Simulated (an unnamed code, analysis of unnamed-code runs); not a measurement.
# A defect in a sheet: V_Bi-H2 in monolayer SrBi2O4, part 2 of 3

We look for the structure, spin, formation energy and gap states of neutral V_Bi-H2 in monolayer SrBi2O4. Model: a cell of 84 host atoms with 1 Bi taken out and 2 H put in.

unnamed code; plane-wave PAW DFT, PBEsol; supercells relaxed in a periodic cell with vacuum, the primitive cell and the final single points with the Coulomb interaction cut along the normal.

So far, gap on the k-mesh (eV): step 4 (band edges against the vacuum level) 3.02.

## 5. Relaxing the neutral defect

Level of this step: plane-wave PAW DFT, PBEsol, fully periodic cell with vacuum; relaxation of a defect in a monolayer at fixed charge, a uniform background where charged (unnamed code).

Atoms start from random displacements, so no symmetry is imposed. The relaxation runs in a plain periodic cell, 21 Å high against 40 Å with the cut-off, with 14 Å between the perfect sheet and its image; that is cheaper, but a defect with a dipole feels the field of its images there. The electron count is odd, and the moment is held at 1 μB.

Contents of q0_M1.relax/input.yaml:

```yaml
crystal:
  lattice:
    - [12.10882974, 0.0, 0.0]
    - [0.0, 12.94986897, 0.0]
    - [0.0, 0.0, 21.0]
  atoms:
    - { symbol: Sr, position: [-0.00101594, 0.0, 0.48672818] }
    - { symbol: Sr, position: [0.26103149, 0.16666667, 0.51327182] }
    - { symbol: Bi, position: [0.28675738, 0.0, 0.65894933] }
    - { symbol: Bi, position: [0.204968, 0.0, 0.36386489] }
    - { symbol: Bi, position: [0.47325817, 0.16666667, 0.34105067] }
    - { symbol: Bi, position: [0.05504755, 0.16666667, 0.63613511] }
    - { symbol: O, position: [0.02522007, 0.0, 0.35716234] }
    - { symbol: O, position: [0.19846996, 0.0, 0.45989704] }
    - { symbol: O, position: [0.35057944, 0.0, 0.5691806] }
    - { symbol: O, position: [0.11164031, 0.0, 0.64416359] }
    - { symbol: O, position: [0.23479548, 0.16666667, 0.64283766] }
    - { symbol: O, position: [0.06154559, 0.16666667, 0.54010296] }
    - { symbol: O, position: [0.40943611, 0.16666667, 0.4308194] }
    - { symbol: O, position: [0.14837524, 0.16666667, 0.35583641] }
    - { symbol: Sr, position: [-0.00101594, 0.33333333, 0.48672818] }
    - { symbol: Sr, position: [0.26103149, 0.5, 0.51327182] }
    - { symbol: Bi, position: [0.28675738, 0.33333333, 0.65894933] }
    - { symbol: Bi, position: [0.204968, 0.33333333, 0.36386489] }
    - { symbol: Bi, position: [0.47325817, 0.5, 0.34105067] }
    - { symbol: Bi, position: [0.05504755, 0.5, 0.63613511] }
    - { symbol: O, position: [0.02522007, 0.33333333, 0.35716234] }
    - { symbol: O, position: [0.19846996, 0.33333333, 0.45989704] }
    - { symbol: O, position: [0.35057944, 0.33333333, 0.5691806] }
    - { symbol: O, position: [0.11164031, 0.33333333, 0.64416359] }
    - { symbol: O, position: [0.23479548, 0.5, 0.64283766] }
    - { symbol: O, position: [0.06154559, 0.5, 0.54010296] }
    - { symbol: O, position: [0.40943611, 0.5, 0.4308194] }
    - { symbol: O, position: [0.14837524, 0.5, 0.35583641] }
    - { symbol: Sr, position: [-0.00101594, 0.66666667, 0.48672818] }
    - { symbol: Sr, position: [0.26103149, 0.83333333, 0.51327182] }
    - { symbol: Bi, position: [0.28675738, 0.66666667, 0.65894933] }
    - { symbol: Bi, position: [0.204968, 0.66666667, 0.36386489] }
    - { symbol: Bi, position: [0.47325817, 0.83333333, 0.34105067] }
    - { symbol: Bi, position: [0.05504755, 0.83333333, 0.63613511] }
    - { symbol: O, position: [0.02522007, 0.66666667, 0.35716234] }
    - { symbol: O, position: [0.19846996, 0.66666667, 0.45989704] }
    - { symbol: O, position: [0.35057944, 0.66666667, 0.5691806] }
    - { symbol: O, position: [0.11164031, 0.66666667, 0.64416359] }
    - { symbol: O, position: [0.23479548, 0.83333333, 0.64283766] }
    - { symbol: O, position: [0.06154559, 0.83333333, 0.54010296] }
    - { symbol: O, position: [0.40943611, 0.83333333, 0.4308194] }
    - { symbol: O, position: [0.14837524, 0.83333333, 0.35583641] }
    - { symbol: Sr, position: [0.49898406, 0.0, 0.48672818] }
    - { symbol: Sr, position: [0.76103149, 0.16666667, 0.51327182] }
    - { symbol: Bi, position: [0.78675738, 0.0, 0.65894933] }
    - { symbol: Bi, position: [0.704968, 0.0, 0.36386489] }
    - { symbol: Bi, position: [0.97325817, 0.16666667, 0.34105067] }
    - { symbol: Bi, position: [0.55504755, 0.16666667, 0.63613511] }
    - { symbol: O, position: [0.52522007, 0.0, 0.35716234] }
    - { symbol: O, position: [0.69846996, 0.0, 0.45989704] }
    - { symbol: O, position: [0.85057944, 0.0, 0.5691806] }
    - { symbol: O, position: [0.61164031, 0.0, 0.64416359] }
    - { symbol: O, position: [0.73479548, 0.16666667, 0.64283766] }
    - { symbol: O, position: [0.56154559, 0.16666667, 0.54010296] }
    - { symbol: O, position: [0.90943611, 0.16666667, 0.4308194] }
    - { symbol: O, position: [0.64837524, 0.16666667, 0.35583641] }
    - { symbol: Sr, position: [0.49898406, 0.33333333, 0.48672818] }
    - { symbol: Sr, position: [0.76103149, 0.5, 0.51327182] }
    - { symbol: Bi, position: [0.78675738, 0.33333333, 0.65894933] }
    - { symbol: Bi, position: [0.704968, 0.33333333, 0.36386489] }
    - { symbol: Bi, position: [0.97325817, 0.5, 0.34105067] }
    - { symbol: O, position: [0.52522007, 0.33333333, 0.35716234] }
    - { symbol: O, position: [0.69846996, 0.33333333, 0.45989704] }
    - { symbol: O, position: [0.85057944, 0.33333333, 0.5691806] }
    - { symbol: O, position: [0.61164031, 0.33333333, 0.64416359] }
    - { symbol: O, position: [0.73479548, 0.5, 0.64283766] }
    - { symbol: O, position: [0.56154559, 0.5, 0.54010296] }
    - { symbol: O, position: [0.90943611, 0.5, 0.4308194] }
    - { symbol: O, position: [0.64837524, 0.5, 0.35583641] }
    - { symbol: Sr, position: [0.49898406, 0.66666667, 0.48672818] }
    - { symbol: Sr, position: [0.76103149, 0.83333333, 0.51327182] }
    - { symbol: Bi, position: [0.78675738, 0.66666667, 0.65894933] }
    - { symbol: Bi, position: [0.704968, 0.66666667, 0.36386489] }
    - { symbol: Bi, position: [0.97325817, 0.83333333, 0.34105067] }
    - { symbol: Bi, position: [0.55504755, 0.83333333, 0.63613511] }
    - { symbol: O, position: [0.52522007, 0.66666667, 0.35716234] }
    - { symbol: O, position: [0.69846996, 0.66666667, 0.45989704] }
    - { symbol: O, position: [0.85057944, 0.66666667, 0.5691806] }
    - { symbol: O, position: [0.61164031, 0.66666667, 0.64416359] }
    - { symbol: O, position: [0.73479548, 0.83333333, 0.64283766] }
    - { symbol: O, position: [0.56154559, 0.83333333, 0.54010296] }
    - { symbol: O, position: [0.90943611, 0.83333333, 0.4308194] }
    - { symbol: O, position: [0.64837524, 0.83333333, 0.35583641] }
    - { symbol: H, position: [0.566349, 0.5, 0.5924419] }
    - { symbol: H, position: [0.660496, 0.5, 0.64354857] }
basis:
  ecutwfc: 420
  xc_grid: 2
hamiltonian:
  xc: pbesol
kpoints:
  mp_grid: { grid: [1, 1, 1] }
magnetization:
  spin_polarized: true
  initial_magnetization: 1
  spin_locking: { lock_magnetization: hard }
scf:
  occupations: { method: fixed }
  max_iter: 100
output:
  forces: true
relax:
  f_tol: 0.02
  max_steps: 80
  random_displacement: { amplitude: 0.05, seed: 415 }
```

Launch:

```sh
$ dft run input.yaml --threads 4 --pin off --max-ram 13189MiB --backend cpu --events-out ev --progress --plain --runs-dir out
```

Numbers of over 12 decimals in the logs are rounded to 6 here.

The program printed:

```text
[...]
Crystal: 85 atoms, lattice volume = 3292.963 Å³
Basis set: ecut = 420 eV, 64437 PW (Γ), exchange–correlation on 162×180×288 points (8 copies of the dense FFT grid, shifted against one another)
Bands: 463, of which v1, the nominal top of the filled ones, is band 378 counted from 1 (377 counted from 0)
Symmetry: 1 space group operations
k-points: 1
[...]
Starting moments: Σ|m| = 1 μB on 85 of 85 sites
[...]
SCF iter   1: F=—  HF=-350552.702015 eV  |F-HF|=—  |Δ(HF+E_count)|=         —  Δρ=4.68e-2 (↑4.68e-2 ↓4.67e-2)  dr2=4.31e2  dr2_m=4.56e-2  M=1.000 μB ∫|m|=1.069 μB  β_m=0.30  ethr=3.10e-3  ⟨swp⟩=7.0  Hψ=3448  notcnv=0  defer=160
[...]
spin=Collinear: Resta preconditioning applied to the charge; magnetization (m = ρ↑ − ρ↓) channel mixes plain (no charge-response kernel on spin).
SCF iter   2: F=—  HF=-350450.298275 eV  |F-HF|=—  |Δ(HF+E_count)|=    1.02e2  Δρ=1.50e-2 (↑1.37e-2 ↓1.50e-2)  dr2=2.66e1  dr2_m=3.03e-1  M=1.000 μB ∫|m|=1.100 μB  β_m=0.33  ethr=3.10e-3  ⟨swp⟩=5.0  Hψ=2485  notcnv=0  defer=159
[...]
SCF iter  18: F=-350444.028038 eV  HF=-350444.028039 eV  |F-HF|=2.59e-7  |Δ(HF+E_count)|=   2.18e-7  Δρ=2.44e-6 (↑1.93e-6 ↓2.44e-6)  dr2=3.79e-7  dr2_m=4.42e-8  M=1.000 μB ∫|m|=1.162 μB  ethr=5.45e-10  ⟨swp⟩=2.5  Hψ=1664  notcnv=0
SCF 1 converged in 18 iterations: F = -350444.028038 eV  dr2 = 3.79e-7
[...]
relax step   1: F+E_penalty+E_count = -350444.02803827 eV  Δ(F+E_penalty+E_count) = +0.000e0 eV  max|allowed force component| = 4.179e0 eV/Å  Δτ_max = 0.0000 Å  (18 SCF iters, dr2 threshold 1.00e-5 eV, accepted)
[...]
relax step   2: F+E_penalty+E_count = -350445.44595470 eV  Δ(F+E_penalty+E_count) = -1.418e0 eV  max|allowed force component| = 2.418e0 eV/Å  Δτ_max = 0.1943 Å  (19 SCF iters, dr2 threshold 1.00e-4 eV, accepted)
relax step   3: F+E_penalty+E_count = -350445.61693281 eV  Δ(F+E_penalty+E_count) = -1.710e-1 eV  max|allowed force component| = 2.017e0 eV/Å  Δτ_max = 0.1940 Å  (16 SCF iters, dr2 threshold 1.00e-4 eV, accepted)
relax step   4: F+E_penalty+E_count = -350445.67308834 eV  Δ(F+E_penalty+E_count) = -5.616e-2 eV  max|allowed force component| = 1.768e0 eV/Å  Δτ_max = 0.1295 Å  (11 SCF iters, dr2 threshold 1.00e-4 eV, accepted)
relax step   5: F+E_penalty+E_count = -350445.71085686 eV  Δ(F+E_penalty+E_count) = -3.777e-2 eV  max|allowed force component| = 1.262e0 eV/Å  Δτ_max = 0.0908 Å  (10 SCF iters, dr2 threshold 1.00e-4 eV, accepted)
relax step   6: F+E_penalty+E_count = -350445.76900947 eV  Δ(F+E_penalty+E_count) = -5.815e-2 eV  max|allowed force component| = 1.051e-1 eV/Å  Δτ_max = 0.2000 Å  (12 SCF iters, dr2 threshold 1.00e-4 eV, accepted)
relax step   7: F+E_penalty+E_count = -350445.26698503 eV  Δ(F+E_penalty+E_count) = +5.020e-1 eV  max|allowed force component| = 8.851e-1 eV/Å  Δτ_max = 0.2000 Å  (15 SCF iters, dr2 threshold 6.90e-7 eV, rejected (line search))
relax step   8: F+E_penalty+E_count = -350445.78757921 eV  Δ(F+E_penalty+E_count) = -1.857e-2 eV  max|allowed force component| = 8.814e-2 eV/Å  Δτ_max = 0.1000 Å  (19 SCF iters, accepted)
relax step   9: F+E_penalty+E_count = -350445.79234820 eV  Δ(F+E_penalty+E_count) = -4.769e-3 eV  max|allowed force component| = 5.719e-2 eV/Å  Δτ_max = 0.0363 Å  (13 SCF iters, dr2 threshold 4.86e-7 eV, accepted)
relax step  10: F+E_penalty+E_count = -350445.79515852 eV  Δ(F+E_penalty+E_count) = -2.810e-3 eV  max|allowed force component| = 6.307e-2 eV/Å  Δτ_max = 0.0498 Å  (12 SCF iters, dr2 threshold 1.38e-6 eV, accepted)
relax step  11: F+E_penalty+E_count = -350445.79665968 eV  Δ(F+E_penalty+E_count) = -1.501e-3 eV  max|allowed force component| = 1.004e-1 eV/Å  Δτ_max = 0.0510 Å  (11 SCF iters, dr2 threshold 1.68e-6 eV, accepted)
relax step  12: F+E_penalty+E_count = -350445.79679408 eV  Δ(F+E_penalty+E_count) = -1.344e-4 eV  max|allowed force component| = 2.018e-1 eV/Å  Δτ_max = 0.0212 Å  (8 SCF iters, dr2 threshold 1.01e-5 eV, accepted)
relax step  13: F+E_penalty+E_count = -350445.79749087 eV  Δ(F+E_penalty+E_count) = -6.968e-4 eV  max|allowed force component| = 9.255e-3 eV/Å  Δτ_max = 0.0083 Å  (5 SCF iters, dr2 threshold 4.07e-5 eV, accepted)
[...]
relax step  14: F+E_penalty+E_count = -350445.79749366 eV  Δ(F+E_penalty+E_count) = -2.784e-6 eV  max|allowed force component| = 9.774e-3 eV/Å  Δτ_max = 0.0000 Å  (7 SCF iters, accepted)
SCF converged after 7 iterations
Stability checked in part: among states of this total moment the steps that led to this state did not find it unstable. No probe was made; neither looks for a lower state of another moment (fixed_total_moment; see scf.lower_state_search)
Magnetization: 1.0000 μB (378.0000 up, 377.0000 down)
Absolute magnetization: 1.1823 μB (∫|ρ↑−ρ↓|, with the PAW one-centre terms)
[...]
Per-site moments (μB) at R_I (Å): [(-7.124761409510826e-5, 1.016788), (0.00012734, 1.024871), (0.000628304, 0.838816), [... 82 left out ...]
Free energy (F): -350445.797494 eV
[...]
Internal energy: -350445.797494 eV  (E = F + TS)
E sigma→0 (E₀):  -350445.797494 eV
Fermi energy:    0.713782 (↑ 0.713782, ↓ 0.711087) eV
[...]
--- Forces (eV/Å), atoms counted from 1 ---
  atom   1  Sr     0.00104457     0.00262351     0.00128808
  atom   2  Sr     0.00173589    -0.00047448    -0.00223788
  [... 34 atoms left out ...]
  atom  37  O      0.00247607     0.00066832    -0.00274266
  [... 20 atoms left out ...]
  atom  58  Sr     0.00030660    -0.00247699    -0.00049698
  atom  59  Bi    -0.00165286     0.00188699    -0.00075583
  [... 5 atoms left out ...]
  atom  65  O     -0.00033405    -0.00270443    -0.00138990
  atom  66  O     -0.00590259    -0.00307024     0.00069345
  atom  67  O      0.00639373    -0.00675122    -0.00644211
  [... 4 atoms left out ...]
  atom  72  Bi    -0.00309272     0.00252486     0.00200882
  [... 6 atoms left out ...]
  atom  79  O      0.00295431    -0.00463136     0.00022131
  [... 4 atoms left out ...]
  atom  84  H     -0.00231994     0.00513734     0.00606400
  atom  85  H      0.00887194    -0.00167537    -0.00248895
  max |Σ_I F_I| component: 8.29e-6 eV/Å
--- Relaxed structure (14 steps of the walk, 13 accepted, 0 SCFs on fresh bases) ---
  F+E_penalty+E_count = -350445.79749366 eV   max|allowed force component| = 9.774e-3 eV/Å
  atoms:
    - { symbol: Sr, position: [-0.001580, -0.001038, 0.486091] }
    - { symbol: Sr, position: [0.258407, 0.167780, 0.510488] }
    [... 34 atoms left out ...]
    - { symbol: O, position: [0.344461, 0.671297, 0.564184] }
    [... 20 atoms left out ...]
    - { symbol: Sr, position: [0.758863, 0.499516, 0.517209] }
    - { symbol: Bi, position: [0.800256, 0.325294, 0.663483] }
    [... 5 atoms left out ...]
    - { symbol: O, position: [0.624319, 0.327395, 0.656940] }
    - { symbol: O, position: [0.744085, 0.493419, 0.646602] }
    - { symbol: O, position: [0.560404, 0.503343, 0.540890] }
    [... 4 atoms left out ...]
    - { symbol: Bi, position: [0.776483, 0.667129, 0.659582] }
    [... 6 atoms left out ...]
    - { symbol: O, position: [0.607107, 0.665581, 0.638641] }
    [... 4 atoms left out ...]
    - { symbol: H, position: [0.554414, 0.532235, 0.583769] }
    - { symbol: H, position: [0.664059, 0.481507, 0.651065] }
```

Run time: 39 min. Hardware: 4 threads of Arm Neoverse N1, shared host; peak memory 6.9 GiB; 2.6 h of CPU time.

In the next tables energies count from the displaced start, and moves from the positions in the input.

Step by step:

| step | energy less that of the first step (eV) | largest force component (eV/Å) |
| --- | --- | --- |
| 1 | 0.0000 | 4.1785 |
| 2 | -1.4179 | 2.4179 |
| 3 | -1.5889 | 2.0169 |
| 4 | -1.6450 | 1.7679 |
| 5 | -1.6828 | 1.2619 |
| 6 | -1.7410 | 0.1051 |
| 7 | -1.2389 | 0.8851 |
| 8 | -1.7595 | 0.0881 |
| 9 | -1.7643 | 0.0572 |
| 10 | -1.7671 | 0.0631 |
| 11 | -1.7686 | 0.1004 |
| 12 | -1.7688 | 0.2018 |
| 13 | -1.7695 | 0.0093 |
| 14 | -1.7695 | 0.0098 |

Relaxation step 7 was tried and not accepted.

The atoms that moved most (Å, from the sites as typed, ahead of the random displacement, the mean shift of all atoms taken out):

| atom | dx | dy | dz | length |
| --- | --- | --- | --- | --- |
| H84 | -0.148 | 0.413 | -0.185 | 0.476 |
| O65 | 0.150 | -0.081 | 0.265 | 0.315 |
| H85 | 0.040 | -0.244 | 0.155 | 0.291 |
| O52 | 0.066 | 0.015 | 0.243 | 0.253 |
| Bi48 | 0.211 | 0.018 | 0.117 | 0.242 |
| Bi59 | 0.160 | -0.108 | 0.092 | 0.214 |
| O53 | 0.198 | -0.072 | -0.017 | 0.212 |
| O23 | -0.121 | -0.025 | -0.135 | 0.183 |

The atoms nearest to the centre after the run:

| atom | distance (Å) |
| --- | --- |
| H85 | 1.223 |
| H84 | 1.288 |
| O67 | 2.112 |
| O66 | 2.156 |
| O79 | 2.201 |
| O65 | 2.365 |
| Bi72 | 3.362 |
| Sr58 | 3.497 |

With the common shift of the atoms taken out, the largest displacement is 0.48 Å, and the sheet with its defect is 0.13 Å thicker than the perfect one.

[end of part 2 of 3]

[Logs are printed without paths, hosts, clocks, repeated set-up lines and the standing remarks that a program may print on its own settings, such as how far it seeks lower states.]

[Hosts, paths, dates, database ids (printed as entryN), source tags and the programs' standing remarks are cut or masked in the printed files.]

[Maps of the electrostatic potential energy from the unnamed code leave out the sawtooth potential of an applied field or a dipole correction, so their vacuum need not be flat.]
